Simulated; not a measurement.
# Silicene monolayer in a perpendicular field, part 3 of 4

Wanted: the out-of-plane response of the silicene monolayer. A positive field points along +c.

Plane-wave DFT, r2SCAN-D4, built-in PAW (the session's first sound run).

So far, equivalent conductor thickness p/(ε₀AE) (Å): step 9 (response, atoms held) 3.24.

## Step 10: Same geometry, cutoff 420 eV, functional LDA

This step: plane-wave DFT, LDA, built-in PAW.

The geometry is kept and the functional is LDA; other changes against the main runs: SCF threshold 1.0e-10 → 1.0e-09 eV, cutoff 500 → 420, k-mesh 12×12×1 → 6×6×1 and no dispersion term, which doesn't act on the electrons.

File input.yaml:

```yaml
crystal:
  lattice:
    - [3.8529725224, 0.0, 0.0]
    - [-1.9264862612, 3.3367720845, 0.0]
    - [0.0, 0.0, 18.3770145044]
  atoms:
    - { symbol: Si, position: [0.6666666667, 0.3333333333, 0.4897422265] }
    - { symbol: Si, position: [0.3333333333, 0.6666666667, 0.5102577735] }
kpoints:
  mp_grid: { grid: [6, 6, 1] }
hamiltonian:
  xc: lda
scf:
  occupations: { method: fermi_dirac, width: 0.05 }
  convergence: { dr2_threshold: 1.0e-09 }
efield:
  axis: 3
  dipole_correction: true
  ramp_position: 0.97
  ramp_width: 0.06
  amplitude: 0.1
output:
  write_potential: true
  write_density: true
  volumetric_format: npy
```

On the command line:

```sh
$ dft run input.yaml --threads 2 --pin off --max-ram 3072MiB --backend cpu --events-out ev --progress --plain --runs-dir out
```

Numbers of over 12 decimals in the logs are rounded to 6 here.

The program printed:

```text
[...]
Crystal: 2 atoms, lattice volume = 236.264 Å³
Basis set: ecut = 420 eV, 4657 PW (Γ)
Bands: 8, of which v1, the nominal top of the filled ones, is band 4 counted from 1 (3 counted from 0)
Symmetry: 6 space group operations
k-points: 7 of 36 (time reversal used)
[...]
SCF iter   1: F=—  HF=-1216.139034 eV  |F-HF|=—  |Δ(HF+E_count)|=         —  Δρ=1.93e-2  dr2=9.98e-1  ethr=3.10e-3  p=0.022 e·Å  D=1.70e-2 V/Å  ΔV_dip=-0.31 eV  dr2_dipole=6.85e-6  V_vac-E_F(+/−)=6.61/5.29 eV  ⟨swp⟩=8.4  Hψ=596  notcnv=0
[...]
SCF iter   8: F=-1215.763215 eV  HF=-1215.763215 eV  |F-HF|=9.09e-12  |Δ(HF+E_count)|=   1.71e-9  Δρ=1.17e-7  dr2=7.10e-11  ethr=5.49e-12  p=0.023 e·Å  D=1.77e-2 V/Å  ΔV_dip=-0.33 eV  dr2_dipole=4.89e-12  V_vac-E_F(+/−)=5.40/4.09 eV  ⟨swp⟩=1.0  Hψ=166  notcnv=0
SCF 1 converged in 8 iterations: F = -1215.763215 eV  dr2 = 7.10e-11
[...]
SCF converged after 8 iterations
Free energy (F): -1215.763215 eV
[...]
Internal energy: -1215.755517 eV  (E = F + TS)
E sigma→0 (E₀):  -1215.759366 eV
Entropy (-TS):   -0.007698 eV (-3.849 meV/atom)
Fermi energy:    -2.870971 eV
Dipole field:    D = 0.017723 V/Å  (p = 0.023141 e·Å, saw-weighted, corrected)
Work function:   not extracted (applied field tilts the vacuum); planar V_es + V_field profile in the machine report
[...]
--- Band table (eV; the first three rows and the last of 7) ---
[...]
```

Wall time 3.5 s (2 threads of Arm Neoverse N1, shared host); peak memory 0.31 GiB; 4.8 s of CPU time.

Numbers from this step:

* energy at zero smearing: -1215.7594 eV
* dipole along the normal: 0.02314 e·Å

The dipole is 0.0231 e·Å.

## Step 11: Same geometry, cutoff 420 eV, functional LDA (run 2)

The same run in the opposite field.

input.yaml, as its differences from that of step 10:

```diff
@@ -20,3 +20,3 @@
   ramp_width: 0.06
-  amplitude: 0.1
+  amplitude: -0.1
 output:
```

The program printed:

```text
[...]
Crystal: 2 atoms, lattice volume = 236.264 Å³
Basis set: ecut = 420 eV, 4657 PW (Γ)
Bands: 8, of which v1, the nominal top of the filled ones, is band 4 counted from 1 (3 counted from 0)
Symmetry: 6 space group operations
k-points: 7 of 36 (time reversal used)
[...]
Internal energy: -1215.755517 eV  (E = F + TS)
E sigma→0 (E₀):  -1215.759366 eV
Entropy (-TS):   -0.007698 eV (-3.849 meV/atom)
Fermi energy:    -2.870971 eV
Dipole field:    D = -0.017725 V/Å  (p = -0.023142 e·Å, saw-weighted, corrected)
Work function:   not extracted (applied field tilts the vacuum); planar V_es + V_field profile in the machine report
[...]
--- Band table (eV; the first three rows and the last of 7) ---
[...]
[key lines of the parts left out:]
SCF converged after 8 iterations
Free energy (F): -1215.763215 eV
```

It took 3.8 s on 2 threads; peak memory 0.31 GiB.

The dipole is -0.0231 e·Å.

## Step 12: Response at this level

This step: plane-wave DFT, LDA, built-in PAW; response to a field along the normal, atoms held.

The two signs of the field give the slope at this level.

Numbers from this step:

```yaml
equivalent_conductor_thickness_p_eps_0ae: 3.257 Å
```

The induced dipole is that of a conductor 3.26 Å thick.

## Step 13: Same geometry, cutoff 420 eV, functional PBE

This step: plane-wave DFT, PBE, built-in PAW.

The geometry is kept and the functional is PBE; other changes against the main runs: SCF threshold 1.0e-10 → 1.0e-09 eV, cutoff 500 → 420, k-mesh 12×12×1 → 6×6×1 and no dispersion term, which doesn't act on the electrons.

input.yaml, as its differences from that of step 11:

```diff
@@ -11,3 +11,3 @@
 hamiltonian:
-  xc: lda
+  xc: pbe
 scf:
@@ -20,3 +20,3 @@
   ramp_width: 0.06
-  amplitude: -0.1
+  amplitude: 0.1
 output:
```

The program printed:

```text
[...]
Crystal: 2 atoms, lattice volume = 236.264 Å³
Basis set: ecut = 420 eV, 4657 PW (Γ)
Bands: 8, of which v1, the nominal top of the filled ones, is band 4 counted from 1 (3 counted from 0)
Symmetry: 6 space group operations
k-points: 7 of 36 (time reversal used)
[...]
Internal energy: -1270.301787 eV  (E = F + TS)
E sigma→0 (E₀):  -1270.305635 eV
Entropy (-TS):   -0.007697 eV (-3.849 meV/atom)
Fermi energy:    -2.696794 eV
Dipole field:    D = 0.017703 V/Å  (p = 0.023114 e·Å, saw-weighted, corrected)
Work function:   not extracted (applied field tilts the vacuum); planar V_es + V_field profile in the machine report
[...]
--- Band table (eV; the first three rows and the last of 7) ---
[...]
[key lines of the parts left out:]
SCF converged after 8 iterations
Free energy (F): -1270.309484 eV
```

Run time: 3.9 s. Hardware: 2 threads; peak memory 0.32 GiB.

The dipole is 0.0231 e·Å.

## Step 14: Same geometry, cutoff 420 eV, functional PBE (run 2)

The same run in the opposite field.

input.yaml, as its differences from that of step 13:

```diff
@@ -20,3 +20,3 @@
   ramp_width: 0.06
-  amplitude: 0.1
+  amplitude: -0.1
 output:
```

The program printed:

```text
[...]
Crystal: 2 atoms, lattice volume = 236.264 Å³
Basis set: ecut = 420 eV, 4657 PW (Γ)
Bands: 8, of which v1, the nominal top of the filled ones, is band 4 counted from 1 (3 counted from 0)
Symmetry: 6 space group operations
k-points: 7 of 36 (time reversal used)
[...]
Internal energy: -1270.301787 eV  (E = F + TS)
E sigma→0 (E₀):  -1270.305635 eV
Entropy (-TS):   -0.007697 eV (-3.849 meV/atom)
Fermi energy:    -2.696794 eV
Dipole field:    D = -0.017704 V/Å  (p = -0.023116 e·Å, saw-weighted, corrected)
Work function:   not extracted (applied field tilts the vacuum); planar V_es + V_field profile in the machine report
[...]
--- Band table (eV; the first three rows and the last of 7) ---
[...]
[key lines of the parts left out:]
SCF converged after 8 iterations
Free energy (F): -1270.309484 eV
```

The job ended after 3.1 s (2 threads; peak memory 0.32 GiB).

The dipole is -0.0231 e·Å.

## Step 15: Response at this level

This step: plane-wave DFT, PBE, built-in PAW; response to a field along the normal, atoms held.

The induced dipole is that of a conductor 3.25 Å thick.

## Step 16: Same geometry, cutoff 500 eV, functional r2SCAN

This step: plane-wave DFT, r2SCAN, built-in PAW.

The geometry is kept and the functional is r2SCAN; other changes against the main runs: SCF threshold 1.0e-10 → 1.0e-09 eV, k-mesh 12×12×1 → 6×6×1 and no dispersion term, which doesn't act on the electrons.

input.yaml, as its differences from that of step 14:

```diff
@@ -11,3 +11,3 @@
 hamiltonian:
-  xc: pbe
+  xc: r2scan
 scf:
@@ -20,3 +20,3 @@
   ramp_width: 0.06
-  amplitude: -0.1
+  amplitude: 0.1
 output:
```

The program printed:

```text
[...]
Crystal: 2 atoms, lattice volume = 236.264 Å³
Basis set: ecut = 500 eV, 5941 PW (Γ), exchange–correlation on 120×120×540 points (64 copies of the dense FFT grid, shifted against one another)
Bands: 8, of which v1, the nominal top of the filled ones, is band 4 counted from 1 (3 counted from 0)
Symmetry: 6 space group operations
k-points: 7 of 36 (time reversal used)
[...]
Internal energy: -1276.683199 eV  (E = F + TS)
E sigma→0 (E₀):  -1276.687047 eV
Entropy (-TS):   -0.007695 eV (-3.848 meV/atom)
Fermi energy:    -2.788538 eV
Dipole field:    D = 0.017698 V/Å  (p = 0.023108 e·Å, saw-weighted, corrected)
Work function:   not extracted (applied field tilts the vacuum); planar V_es + V_field profile in the machine report
[...]
--- Band table (eV; the first three rows and the last of 7) ---
[...]
[key lines of the parts left out:]
SCF converged after 8 iterations
Free energy (F): -1276.690894 eV
```

Wall time 10 s (2 threads); peak memory 0.66 GiB.

The dipole is 0.0231 e·Å.

## Step 17: Same geometry, cutoff 500 eV, functional r2SCAN (run 2)

The same run in the opposite field.

input.yaml, as its differences from that of step 16:

```diff
@@ -20,3 +20,3 @@
   ramp_width: 0.06
-  amplitude: 0.1
+  amplitude: -0.1
 output:
```

The program printed:

```text
[...]
Crystal: 2 atoms, lattice volume = 236.264 Å³
Basis set: ecut = 500 eV, 5941 PW (Γ), exchange–correlation on 120×120×540 points (64 copies of the dense FFT grid, shifted against one another)
Bands: 8, of which v1, the nominal top of the filled ones, is band 4 counted from 1 (3 counted from 0)
Symmetry: 6 space group operations
k-points: 7 of 36 (time reversal used)
[...]
Internal energy: -1276.683199 eV  (E = F + TS)
E sigma→0 (E₀):  -1276.687047 eV
Entropy (-TS):   -0.007695 eV (-3.848 meV/atom)
Fermi energy:    -2.788539 eV
Dipole field:    D = -0.017698 V/Å  (p = -0.023108 e·Å, saw-weighted, corrected)
Work function:   not extracted (applied field tilts the vacuum); planar V_es + V_field profile in the machine report
[...]
--- Band table (eV; the first three rows and the last of 7) ---
[...]
[key lines of the parts left out:]
SCF converged after 8 iterations
Free energy (F): -1276.690894 eV
```

The job ended after 10 s (2 threads; peak memory 0.67 GiB; 18 s of CPU time).

The dipole is -0.0231 e·Å.

## Step 18: Response at this level

This step: plane-wave DFT, r2SCAN, built-in PAW; response to a field along the normal, atoms held.

The induced dipole is that of a conductor 3.25 Å thick.

## Step 19: Same geometry, cutoff 420 eV, functional HSE06

This step: plane-wave DFT, HSE06, built-in PAW.

The geometry is kept and the functional is HSE06; other changes against the main runs: SCF threshold 1.0e-10 → 1.0e-09 eV, cutoff 500 → 420, k-mesh 12×12×1 → 6×6×1 and no dispersion term, which doesn't act on the electrons.

input.yaml, as its differences from that of step 17:

```diff
@@ -11,3 +11,3 @@
 hamiltonian:
-  xc: r2scan
+  xc: hse06
 scf:
@@ -20,3 +20,3 @@
   ramp_width: 0.06
-  amplitude: -0.1
+  amplitude: 0.1
 output:
```

The program printed:

```text
[...]
Crystal: 2 atoms, lattice volume = 236.264 Å³
Basis set: ecut = 420 eV, 4657 PW (Γ)
Bands: 8, of which v1, the nominal top of the filled ones, is band 4 counted from 1 (3 counted from 0)
Symmetry: 6 space group operations
k-points: 7 of 36 (time reversal used)
[...]
Entropy (-TS):   -0.007681 eV (-3.840 meV/atom)
Fermi energy:    -2.767216 eV
Dipole field:    D = 0.017975 V/Å  (p = 0.023470 e·Å, saw-weighted, corrected)
Work function:   not extracted (applied field tilts the vacuum); planar V_es + V_field profile in the machine report
[...]
--- Band table (eV; the first three rows and the last of 7) ---
[...]
guard bands above this table: 2 of the run's 8 bands. The solve was not asked for them (output.publish_guard_bands: true or output.eigenvalues: true publishes all)
[key lines of the parts left out:]
Free energy (F): -1271.111503 eV
```

Elapsed: 33 s, on 2 threads; peak memory 0.74 GiB.

The dipole is 0.0235 e·Å.

## Step 20: Same geometry, cutoff 420 eV, functional HSE06 (run 2)

The same run in the opposite field.

input.yaml, as its differences from that of step 19:

```diff
@@ -20,3 +20,3 @@
   ramp_width: 0.06
-  amplitude: 0.1
+  amplitude: -0.1
 output:
```

The program printed:

```text
[...]
Crystal: 2 atoms, lattice volume = 236.264 Å³
Basis set: ecut = 420 eV, 4657 PW (Γ)
Bands: 8, of which v1, the nominal top of the filled ones, is band 4 counted from 1 (3 counted from 0)
Symmetry: 6 space group operations
k-points: 7 of 36 (time reversal used)
[...]
Free energy (F): -1271.111503 eV
Frozen-core exchange: fock
[...]
Internal energy: -1271.103822 eV  (E = F + TS)
E sigma→0 (E₀):  -1271.107662 eV
Entropy (-TS):   -0.007681 eV (-3.841 meV/atom)
Fermi energy:    -2.767219 eV
Dipole field:    D = -0.017974 V/Å  (p = -0.023468 e·Å, saw-weighted, corrected)
Work function:   not extracted (applied field tilts the vacuum); planar V_es + V_field profile in the machine report
[...]
--- Band table (eV; the first three rows and the last of 7) ---
[...]
```

Wall time 31 s (2 threads); peak memory 0.74 GiB.

The dipole is -0.0235 e·Å.

## Step 21: The series together

Times are for 2 threads of Arm Neoverse N1, shared host. Results by setting:

| no. | functional | field | dipole along the normal (e·Å) | time | memory (GiB) |
| --- | --- | --- | --- | --- | --- |
| 1 | lda | 0.1 V/Å | 0.02314 | 3.5 s | 0.31 |
| 2 | lda | -0.1 V/Å | -0.02314 | 3.8 s | 0.31 |
| 3 | pbe | 0.1 V/Å | 0.02311 | 3.9 s | 0.32 |
| 4 | pbe | -0.1 V/Å | -0.02312 | 3.1 s | 0.32 |
| 5 | r2scan | 0.1 V/Å | 0.02311 | 10 s | 0.66 |
| 6 | r2scan | -0.1 V/Å | -0.02311 | 10 s | 0.67 |
| 7 | hse06 | 0.1 V/Å | 0.02347 | 33 s | 0.74 |
| 8 | hse06 | -0.1 V/Å | -0.02347 | 31 s | 0.74 |

## Step 22: Response at this level

This step: plane-wave DFT, HSE06, built-in PAW; response to a field along the normal, atoms held.

The induced dipole is that of a conductor 3.30 Å thick.

## Step 23: Varying the input

This step: plane-wave DFT, r2SCAN-D4, built-in PAW.

A run with a changed input: it repeats the earlier run at 0.03 V/Å with scf.mixing.preconditioner to ldos, scf.lower_state_search to off and scf.algorithm to density_mixing.

input.yaml, the sections that differ from step 20:

```yaml
kpoints:
  mp_grid: { grid: [12, 12, 1] }
  band_path:
    path: [[0, 0, 0], [0.5, 0, 0], [0.33333333, 0.33333333, 0], [0, 0, 0]]
    npoints: 16
hamiltonian:
  xc: r2scan
  dispersion: d4
scf:
  occupations: { method: fermi_dirac, width: 0.05 }
  convergence: { dr2_threshold: 1.0e-10 }
  mixing: { preconditioner: ldos }
  lower_state_search: "off"
  algorithm: density_mixing
efield:
  axis: 3
  dipole_correction: true
  ramp_position: 0.97
  ramp_width: 0.06
  amplitude: 0.03
# crystal, output: as in step 20
```

The program printed:

```text
[...]
Crystal: 2 atoms, lattice volume = 236.264 Å³
Basis set: ecut = 500 eV, 5941 PW (Γ), exchange–correlation on 120×120×540 points (64 copies of the dense FFT grid, shifted against one another)
Bands: 8, of which v1, the nominal top of the filled ones, is band 4 counted from 1 (3 counted from 0)
Symmetry: 6 space group operations
k-points: 19 of 144 (time reversal used)
[...]
SCF iter   1: F=-1276.838563 eV  HF=-1276.821989 eV  |F-HF|=1.66e-2  |Δ(HF+E_count)|=         —  Δρ=1.50e-3  dr2=6.79e-3  dr2_τ=1.09e-2  ethr=1.77e-3  p=0.000 e·Å  D=1.47e-14 V/Å  ΔV_dip=-0.00 eV  dr2_dipole=3.01e-4  V_vac-E_F(+/−)=4.91/4.41 eV  ⟨swp⟩=8.2  Hψ=1668  notcnv=0
[...]
SCF iter  10: F=-1276.841771 eV  HF=-1276.841771 eV  |F-HF|=2.27e-13  |Δ(HF+E_count)|=  1.59e-12  Δρ=1.84e-8  dr2=1.90e-12  dr2_τ=3.20e-15  ethr=1.25e-12  p=0.007 e·Å  D=5.29e-3 V/Å  ΔV_dip=-0.10 eV  dr2_dipole=3.42e-14  V_vac-E_F(+/−)=4.87/4.47 eV  ⟨swp⟩=3.4  Hψ=486  notcnv=0
[...]
SCF 1 converged in 10 iterations: F = -1276.841771 eV  dr2 = 1.90e-12
[...]
SCF converged after 10 iterations
Free energy (F): -1276.841771 eV
[...]
Internal energy: -1276.839844 eV  (E = F + TS)
E sigma→0 (E₀):  -1276.840807 eV
Entropy (-TS):   -0.001927 eV (-0.964 meV/atom)
Fermi energy:    -2.790395 eV
Dipole field:    D = 0.005290 V/Å  (p = 0.006906 e·Å, saw-weighted, corrected)
Work function:   not extracted (applied field tilts the vacuum); planar V_es + V_field profile in the machine report
[...]
--- Band table (eV; the first three rows and the last of 19) ---
[...]
```

Elapsed: 30 s, on 2 threads; peak memory 0.72 GiB; 53 s of CPU time.

Numbers from this step:

```
energy at zero smearing : -1276.8408 eV
dipole along the normal : 0.006906 e·Å
```

(Part 3 of 4 ends here.)

[Logs are printed without paths, hosts, clocks, repeated set-up lines and the standing remarks that a program may print on its own settings, such as how far it seeks lower states.]

[Hosts, paths, dates, database ids (printed as entryN), source tags and the programs' standing remarks are cut or masked in the printed files.]

[Maps of the electrostatic potential energy from the program leave out the sawtooth potential of an applied field or a dipole correction, so their vacuum need not be flat; planar profiles and work functions include it.]
